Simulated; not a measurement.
**Moving the knobs of a GW run on HfSeS (2H monolayer (Janus))**

A base run on HfSeS (2H monolayer (Janus)), then changed inputs.

Main program and level: unnamed code; G0W0 on PBE, plane waves, PAW.

In doubt: GW ran without a cut-off Coulomb interaction for the vacuum (step 4), so the values of those runs are not to be relied on.

**1. Starting point**

The cell holds 3 atoms: 1 Hf, 1 S and 1 Se. Its edges and angles: a = 3.612 Å, b = 3.612 Å, c = 29.700 Å, α = 90.0°, β = 90.0°, γ = 120.0°. Vacuum lies along c.

Structure file:

```cif
data_structure
_symmetry_space_group_name_H-M 'P 1'
_symmetry_Int_Tables_number 1
_cell_length_a 3.6118
_cell_length_b 3.6118
_cell_length_c 29.7000
_cell_angle_alpha 90.000
_cell_angle_beta 90.000
_cell_angle_gamma 120.000
_cell_volume 335.53
loop_
_atom_site_label
_atom_site_type_symbol
_atom_site_fract_x
_atom_site_fract_y
_atom_site_fract_z
_atom_site_occupancy
Hf1 Hf 0.33333 0.66667 0.50392 1
S2 S 0.66667 0.33333 0.55456 1
Se3 Se 0.66667 0.33333 0.44544 1
```

The structure was relaxed with PBE. The runs that relaxed it are not among those shown. Spin-orbit coupling is left out unless a step names it. The default PAW set here is soft_2. Its files were made with PBE. The Coulomb interaction is cut off across the vacuum.

**2. The base run: 3×3×1 mesh, 207 empty bands, screening to 42 eV**

G0W0 replaces the xc potential by the self-energy, built once from these orbitals. Only a window of levels is corrected, while the sums run over the empty bands that the input names.

input.yaml reads:

```yaml
crystal:
  lattice:
    - [3.6118095784, 0.0, 0.0]
    - [-1.8059047892, 3.1279188485, 0.0]
    - [0.0, 0.0, 29.7]
  atoms:
    - { symbol: Hf, position: [0.3333333333, 0.6666666667, 0.5039189621] }
    - { symbol: S, position: [0.6666666667, 0.3333333333, 0.5545646135] }
    - { symbol: Se, position: [0.6666666667, 0.3333333333, 0.4454353865] }
  periodic: [true, true, false]
kpoints:
  mp_grid: { grid: [3, 3, 1] }
hamiltonian:
  xc: pbe
scf:
  occupations: { method: fixed }
gw:
  n_empty_bands: 207
  ecut_chi: 42.0
  qp_bands: [v2, c2]
  qp_kpoints: band_edges
  screening: { model: contour_deformation }
```

The run is started by

```console
dft run input.yaml --threads 8 --pin off --max-ram 13824MiB --backend cpu --events-out ev --progress --plain --runs-dir out
```

Numbers of over 12 decimals in the logs are rounded to 6 here.

The program printed:

```text
Engine: dft, aarch64-unknown-linux-gnu
Pseudopotentials: kind: paw
Pseudopotential: Hf, paw, valence charge 26, recommended cutoff 420 eV (normal), Hf.paw
Pseudopotential: S, paw, valence charge 6, recommended cutoff 420 eV (normal), S.paw
Pseudopotential: Se, paw, valence charge 16, recommended cutoff 420 eV (normal), Se.paw
Functional definition: PBE
  parameter kappa = 0.804
  parameter beta = 0.066725
  exchange = pbe_x(kappa = kappa, mu = beta*pi^2/3)
  correlation = pbe_c(beta = beta)
Crystal: 3 atoms, lattice volume = 335.534 Å³
Basis set: ecut = 420 eV, 6435 PW (Γ)
Bands: 29, of which v1, the nominal top of the filled ones, is band 24 counted from 1 (23 counted from 0)
Symmetry: 6 space group operations
Space group: P3m1 (ITA 156), of the structure as read, at distance tolerance 6.9e-5 Å
k-points: 3 of 9 (time reversal used)
Non-local potential: Hf, projectors of the file, l = 0: 3, l = 1: 2, l = 2: 2, l = 3: 3
Non-local potential: S, projectors of the file, l = 0: 2, l = 1: 2, l = 2: 2
Non-local potential: Se, projectors of the file, l = 0: 2, l = 1: 2, l = 2: 3, l = 3: 1
PAW form: soft (Blöchl's): semilocal exchange-correlation on the pseudo side does not see the compensation charge
PAW one-centre angular grid: Hf, 590 points (default); XC on 64 Gauss nodes
PAW one-centre angular grid: S, 110 points (default); XC on 64 Gauss nodes
PAW one-centre angular grid: Se, 590 points (default); XC on 64 Gauss nodes
Initial density: superposition of atomic densities (neutral atoms: chi_scale 0, normalization atom), corrected by the library's trained network
Initial wavefunctions: pseudopotential atomic-orbital guess
Functional: x = pbe(κ = 0.804, μ = 0.219515), c = pbe(β = 0.066725)
SCF iter   1: F=—  HF=-22096.164177 eV  |F-HF|=—  |Δ(HF+E_count)|=         —  Δρ=2.38e-3  dr2=4.29e-2  ethr=1.77e-3  ⟨swp⟩=7.0  Hψ=396  notcnv=0  defer=7
preconditioner: auto → Resta (q_TF=auto, 1.973 Å⁻¹)  ε∞=1.9  [insulator: Δε(μ)=1.143 eV  Ē_g=11.854 eV  n_scr=18 (ndim 8)  ℏωp=11.1 eV  f_vac=0.773  ε∞_Penn≈1.9  vacuum switching on, ρ_ref=1.0e-2 e/Å³]
SCF iter   2: F=—  HF=-22096.177574 eV  |F-HF|=—  |Δ(HF+E_count)|=   1.34e-2  Δρ=2.19e-3  dr2=1.26e-1  ethr=8.93e-5  ⟨swp⟩=4.3  Hψ=230  notcnv=0  defer=9
SCF iter   3: F=—  HF=-22096.167990 eV  |F-HF|=—  |Δ(HF+E_count)|=   9.58e-3  Δρ=1.06e-3  dr2=1.21e-2  ethr=8.93e-5  ⟨swp⟩=3.7  Hψ=125  notcnv=0  defer=9
SCF iter   4: F=—  HF=-22096.168715 eV  |F-HF|=—  |Δ(HF+E_count)|=   7.25e-4  Δρ=2.68e-4  dr2=5.46e-4  ethr=2.53e-5  ⟨swp⟩=3.0  Hψ=132  notcnv=0  defer=9
SCF iter   5: F=—  HF=-22096.168881 eV  |F-HF|=—  |Δ(HF+E_count)|=   1.67e-4  Δρ=9.45e-5  dr2=2.76e-5  ethr=1.14e-6  ⟨swp⟩=3.0  Hψ=182  notcnv=0  defer=8
[...]
SCF 1 converged in 9 iterations: F = -22096.168896 eV  dr2 = 1.91e-8
[...]
NSCF: frozen V_eff on 3 k-points
G₀W₀ screening: q 1/3
[... further progress lines ...]
NSCF: frozen V_eff on 1 k-points
SCF converged after 9 iterations
Free energy (F): -22096.168896 eV
Harris-Foulkes:  -22096.168896 eV  (|F-HF|=2.11e-8)
Internal energy: -22096.168896 eV  (E = F + TS)
E sigma→0 (E₀):  -22096.168896 eV
Fermi energy:    -6.557653 eV
--- Per-component energies (eV) ---
  E_band       = -1309.991444
  E_kinetic    = 646.850226
  E_local      = -120638.928397  (includes V_loc(G=0)·N_el)
  E_nonlocal   = -1811.886496
  E_hartree    = 59652.378091
  E_xc         = -500.938370
  E_vxc        = -451.210871  (∫ρ·V_xc dr)
  E_paw        = -9437.690419  (= ΣΔE_a)
  E_vpaw       = 1640.448712  (= ΣTr[D̂ρ^β])
  E_aug_tail   = -0.000572  (compensation charges beyond the density's cutoff)
  E_ewald      = 49994.047040
  E_smearing   = -0.000000  (= −TS)
  E_closure    = 0.000000  (closes the sum)
  Σ components = -22096.168896   (vs F -22096.168896, Δ=0.00e0)
--- Band table (eV) ---
  k-point 0: bands = [... 20 lower, -8.1382, -6.9400, -6.5577, -6.5577, -3.9593, -2.4422, -2.4422, -2.3037, ... 1 higher]
  k-point 1: bands = [... 20 lower, -8.9188, -8.2179, -6.9604, -6.8290, -5.4614, -2.3318, -2.2403, -1.6597, ... 1 higher]
  k-point 2: bands = [... 20 lower, -9.1404, -8.9344, -8.1669, -7.0156, -4.6878, -3.2315, -1.1855, -1.0271, ... 1 higher]
--- G₀W₀: contour deformation, 7 samples at zero and on the imaginary axis and 1 off it, 9 q-points, 207 empty bands' worth ---
  eigenvalues of the whole cell's RPA ε∞ on this k-mesh (on a slab, of 1 + 4πα/V) = 1.1710, 3.8678, 3.8678; static W/v taken at q = 0 is 0.459154
  bands read: the sum over 231 bands ends inside a degenerate multiplet in 1 slot, whose members it reads at an even weight; the widest, k=0: bands 231 to 232 (counted from 1) at 1/2 each
  gw.qp_kpoints: band_edges: 3 of 3 stored k-points solved, in 1 pass; an edge of the gap read off the rows below is read off those points alone
    ik  band        ε_KS         Σx   Σc(E_QP)       V_xc       Z   E_QP_lin       E_QP  E_QP is
     0    23     -6.5577   -18.0613     1.9777   -16.0029  0.6906    -6.6388    -6.6384  root
     0    24     -6.5577   -18.0613     1.9777   -16.0029  0.6906    -6.6388    -6.6384  root
     0    25     -3.9593    -9.8683    -4.4472   -14.9382  0.6933    -3.3036    -3.3366  root
     0    26     -2.4422   -11.7943    -3.9235   -16.4848  0.6941    -1.6197    -1.6752  root
     1    23     -6.9604   -17.9620     2.3249   -15.4382  0.6845    -7.1621    -7.1593  root
     1    24     -6.8290   -17.4525     2.4195   -14.8298  0.6860    -7.0350    -7.0322  root
     1    25     -5.4614    -9.2209    -4.0613   -13.8029  0.6980    -4.9192    -4.9407  root
     1    26     -2.3318   -11.4774    -4.9508   -17.2212  0.6734    -1.4756    -1.5387  root
     2    23     -8.1669   -17.3356     2.8312   -14.1839  0.7070    -8.4960    -8.4875  root
     2    24     -7.0156   -18.0342     2.5194   -15.3271  0.6796    -7.2057    -7.2033  root
     2    25     -4.6878   -10.1858    -4.2329   -15.0217  0.6825    -4.0687    -4.0849  root
     2    26     -3.2315    -9.9705    -5.1628   -15.8587  0.6827    -2.4567    -2.5061  root
```

The job ended after 11 s (8 threads of Arm Neoverse V1, shared host; peak memory 1.5 GiB).

The column dr2 measures how far the density is from self-consistency, as an energy; F and HF (Harris–Foulkes) agree once it is small.

This step gave:

```
bands summed                                 : 231
plane waves in the screening matrix          : 181
q-points in the mesh                         : 9
G0W0 gap on the mesh                         : 1.698 eV
k of the valence top                         : 0, 0, 0
k of the conduction bottom                   : 0, 0.3333, 0
starting gap on the mesh                     : 1.096 eV
Z at the valence top                         : 0.6906
Z at the conduction bottom                   : 0.6980
least direct G0W0 gap on the computed points : 2.091 eV
```

The gap on the mesh goes from 1.10 eV to 1.70 eV, a correction of +0.60 eV. Between the two edge states, bare exchange in place of the xc potential would open the gap by 6.64 eV, and correlation takes back 6.04 eV.

**3. Variant: taller cell**

The cell differs from the one that the last finished run ended in (c 29.700 → 41.700 Å).

input.yaml reads:

```yaml
crystal:
  lattice:
    - [3.6118095784, 0.0, 0.0]
    - [-1.8059047892, 3.1279188485, 0.0]
    - [0.0, 0.0, 41.7]
  atoms:
    - { symbol: Hf, position: [0.3333333333, 0.6666666667, 0.5027912032] }
    - { symbol: S, position: [0.6666666667, 0.3333333333, 0.5388625664] }
    - { symbol: Se, position: [0.6666666667, 0.3333333333, 0.4611374336] }
  periodic: [true, true, false]
kpoints:
  mp_grid: { grid: [3, 3, 1] }
hamiltonian:
  xc: pbe
scf:
  occupations: { method: fixed }
gw:
  n_empty_bands: 291
  ecut_chi: 42.0
  qp_bands: [v2, c2]
  qp_kpoints: band_edges
  screening: { model: contour_deformation }
```

The program printed:

```text
[...]
Crystal: 3 atoms, lattice volume = 471.104 Å³
Basis set: ecut = 420 eV, 9103 PW (Γ)
Bands: 29, of which v1, the nominal top of the filled ones, is band 24 counted from 1 (23 counted from 0)
Symmetry: 6 space group operations
[...]
k-points: 3 of 9 (time reversal used)
[...]
SCF iter   1: F=—  HF=-22096.162039 eV  |F-HF|=—  |Δ(HF+E_count)|=         —  Δρ=2.01e-3  dr2=4.28e-2  ethr=1.77e-3  ⟨swp⟩=6.7  Hψ=382  notcnv=0  defer=7
[...]
SCF iter   9: F=-22096.168968 eV  HF=-22096.168968 eV  |F-HF|=3.39e-8  |Δ(HF+E_count)|=   3.25e-8  Δρ=2.74e-6  dr2=3.25e-8  ethr=2.08e-10  ⟨swp⟩=13.7  Hψ=482  notcnv=0
SCF 1 converged in 9 iterations: F = -22096.168968 eV  dr2 = 3.25e-8
[...]
NSCF: frozen V_eff on 3 k-points
G₀W₀ screening: q 1/3
[... further progress lines ...]
[...]
SCF converged after 9 iterations
Free energy (F): -22096.168968 eV
[...]
Internal energy: -22096.168968 eV  (E = F + TS)
E sigma→0 (E₀):  -22096.168968 eV
Fermi energy:    -6.557724 eV
[...]
--- Band table (eV) ---
  k-point 0: bands = [... 20 lower, -8.1383, -6.9401, -6.5577, -6.5577, -3.9595, -2.4423, -2.4423, -2.3038, ... 1 higher]
  k-point 1: bands = [... 20 lower, -8.9188, -8.2181, -6.9604, -6.8291, -5.4615, -2.3318, -2.2404, -1.6599, ... 1 higher]
  k-point 2: bands = [... 20 lower, -9.1404, -8.9345, -8.1670, -7.0157, -4.6879, -3.2316, -1.1856, -1.0271, ... 1 higher]
[...]
0    23     -6.5577   -18.0613     1.9741   -16.0029  0.6905    -6.6424    -6.6420  root
     0    24     -6.5577   -18.0613     1.9741   -16.0029  0.6905    -6.6424    -6.6420  root
     0    25     -3.9595    -9.8681    -4.4509   -14.9380  0.6934    -3.3080    -3.3405  root
     0    26     -2.4423   -11.7943    -3.9276   -16.4848  0.6940    -1.6246    -1.6794  root
     1    23     -6.9604   -17.9620     2.3218   -15.4381  0.6845    -7.1653    -7.1624  root
     1    24     -6.8291   -17.4525     2.4148   -14.8298  0.6860    -7.0399    -7.0370  root
     1    25     -5.4615    -9.2209    -4.0639   -13.8029  0.6980    -4.9221    -4.9434  root
     1    26     -2.3318   -11.4774    -4.9537   -17.2212  0.6733    -1.4792    -1.5417  root
     2    23     -8.1670   -17.3356     2.8282   -14.1839  0.7068    -8.4990    -8.4905  root
     2    24     -7.0157   -18.0342     2.5146   -15.3271  0.6795    -7.2108    -7.2082  root
     2    25     -4.6879   -10.1858    -4.2350   -15.0217  0.6824    -4.0710    -4.0871  root
     2    26     -3.2316    -9.9705    -5.1660   -15.8587  0.6826    -2.4605    -2.5094  root
```

Elapsed: 23 s, on 8 threads; peak memory 2.7 GiB; 2.6 min of CPU time.

The G0W0 gap on the mesh is 1.699 eV.

Against the base:

```csv
setting,base,variant
empty bands,207,291
cell height (Å),29.7,41.7
```

```csv
quantity,variant,base
starting gap on the mesh,1.096,1.096
G0W0 gap on the mesh,1.699,1.698
least direct G0W0 gap on the computed points,2.094,2.091
Z at the valence top,0.691,0.691
Z at the conduction bottom,0.698,0.698
```

**4. Variant: repeated sheets, Coulomb interaction not cut**

The cell differs from the one that the last finished run ended in (c 41.700 → 15.200 Å).

input.yaml reads:

```yaml
crystal:
  lattice:
    - [3.6118095784, 0.0, 0.0]
    - [-1.8059047892, 3.1279188485, 0.0]
    - [0.0, 0.0, 15.2]
  atoms:
    - { symbol: Hf, position: [0.3333333333, 0.6666666667, 0.5076574457] }
    - { symbol: S, position: [0.6666666667, 0.3333333333, 0.6066163829] }
    - { symbol: Se, position: [0.6666666667, 0.3333333333, 0.3933836171] }
  periodic: [true, true, true]
kpoints:
  mp_grid: { grid: [3, 3, 1] }
hamiltonian:
  xc: pbe
scf:
  occupations: { method: fixed }
gw:
  n_empty_bands: 106
  ecut_chi: 42.0
  qp_bands: [v2, c2]
  qp_kpoints: band_edges
  screening: { model: contour_deformation }
```

The program printed:

```text
[...]
Crystal: 3 atoms, lattice volume = 171.721 Å³
Basis set: ecut = 420 eV, 3315 PW (Γ)
Bands: 29, of which v1, the nominal top of the filled ones, is band 24 counted from 1 (23 counted from 0)
Symmetry: 6 space group operations
[...]
k-points: 3 of 9 (time reversal used)
[...]
SCF iter   1: F=—  HF=-22096.168234 eV  |F-HF|=—  |Δ(HF+E_count)|=         —  Δρ=3.35e-3  dr2=3.54e-2  ethr=1.77e-3  ⟨swp⟩=5.0  Hψ=309  notcnv=0  defer=6
[...]
SCF iter   8: F=-22096.168868 eV  HF=-22096.168868 eV  |F-HF|=4.43e-8  |Δ(HF+E_count)|=   1.96e-7  Δρ=5.66e-6  dr2=3.31e-8  ethr=2.08e-10  ⟨swp⟩=10.7  Hψ=341  notcnv=0
SCF 1 converged in 8 iterations: F = -22096.168868 eV  dr2 = 3.31e-8
[...]
G₀W₀ screening: q 1/3
[... further progress lines ...]
[...]
SCF converged after 8 iterations
Free energy (F): -22096.168868 eV
[...]
Internal energy: -22096.168868 eV  (E = F + TS)
E sigma→0 (E₀):  -22096.168868 eV
Fermi energy:    0.051977 eV
[...]
--- Band table (eV) ---
  k-point 0: bands = [... 20 lower, -1.5281, -0.3304, 0.0520, 0.0520, 2.6505, 4.1675, 4.1675, 4.3062, ... 1 higher]
  k-point 1: bands = [... 20 lower, -2.3091, -1.6078, -0.3508, -0.2194, 1.1485, 4.2781, 4.3691, 4.9506, ... 1 higher]
  k-point 2: bands = [... 20 lower, -2.5308, -2.3244, -1.5572, -0.4060, 1.9220, 3.3785, 5.4243, 5.5827, ... 1 higher]
[...]
0    23      0.0520   -18.1793     2.1334   -16.0030  0.6957     0.0091     0.0092  root
     0    24      0.0520   -18.1793     2.1334   -16.0030  0.6957     0.0091     0.0092  root
     0    25      2.6505    -9.7348    -4.5120   -14.9355  0.6980     3.3771     3.3393  root
     0    26      4.1675   -11.7091    -3.9595   -16.4848  0.6994     5.0421     4.9836  root
     1    23     -0.3508   -18.0407     2.4595   -15.4381  0.6895    -0.4952    -0.4939  root
     1    24     -0.2194   -17.6358     2.5910   -14.8297  0.6906    -0.4374    -0.4345  root
     1    25      1.1485    -9.1563    -4.0914   -13.8029  0.7034     1.7263     1.7038  root
     1    26      4.2781   -11.4375    -4.9547   -17.2211  0.6785     5.1714     5.1071  root
     2    23     -1.5572   -17.4250     2.9605   -14.1841  0.7142    -1.8447    -1.8377  root
     2    24     -0.4060   -18.1776     2.6756   -15.3271  0.6842    -0.5828    -0.5808  root
     2    25      1.9220   -10.1534    -4.2398   -15.0216  0.6875     2.5654     2.5504  root
     2    26      3.3785    -9.9570    -5.1538   -15.8588  0.6877     4.1746     4.1266  root
```

It took 3.2 s on 8 threads; peak memory 0.66 GiB.

Against the base:

```csv
setting,base,variant
empty bands,207,106
cell height (Å),29.7,15.2
Coulomb cut-off,across the vacuum,none
```

```csv
quantity,variant,base
starting gap on the mesh,1.097,1.096
G0W0 gap on the mesh,1.695,1.698
least direct G0W0 gap on the computed points,2.138,2.091
Z at the valence top,0.696,0.691
Z at the conduction bottom,0.703,0.698
```

**5. Outcome**

| Item | Value |
| --- | --- |
| base | 1.70 eV, 11 s |
| taller cell | 1.70 eV, 23 s |
| repeated sheets, Coulomb interaction not cut | 1.69 eV, 3.2 s |

What this shows: Taller cell: the gap moves by +0.001 eV and the time by a factor of 2.1. The variant differs from the base in empty bands and cell height together, so the change can't be laid to one of them. Repeated sheets, Coulomb interaction not cut: the gap moves by −0.003 eV and the time by a factor of 0.29; such settings are too crude to quote. The variant differs from the base in empty bands, cell height and Coulomb cut-off together, so the change can't be laid to one of them. All runs here use a coarse mesh and modest cutoffs; they test settings and are not final values. Mesh or cutoff lie under what a gap needs, so these runs test behaviour and cost; their gaps are not to be quoted. The mesh in the plane is coarse for a sheet; gap and any exciton binding can still move on denser ones. The many-body steps are scalar-relativistic: spin-orbit coupling is not in them.

[Paths, hosts, dates, memory and timing lines, banners, echoed tables and standing remarks are left out of the program output.]

[Logs are printed without paths, hosts, clocks, repeated set-up lines and the standing remarks that a program may print on its own settings, such as how far it seeks lower states.]

[Runs of the session that timed out or met a known fault of the program may be left out.]

[Cells called generated may have been cut or substituted from an entry of the Crystallography Open Database or the Materials Project.]

[Hosts, paths, dates, database ids (printed as entryN), source tags and the programs' standing remarks are cut or masked in the printed files.]
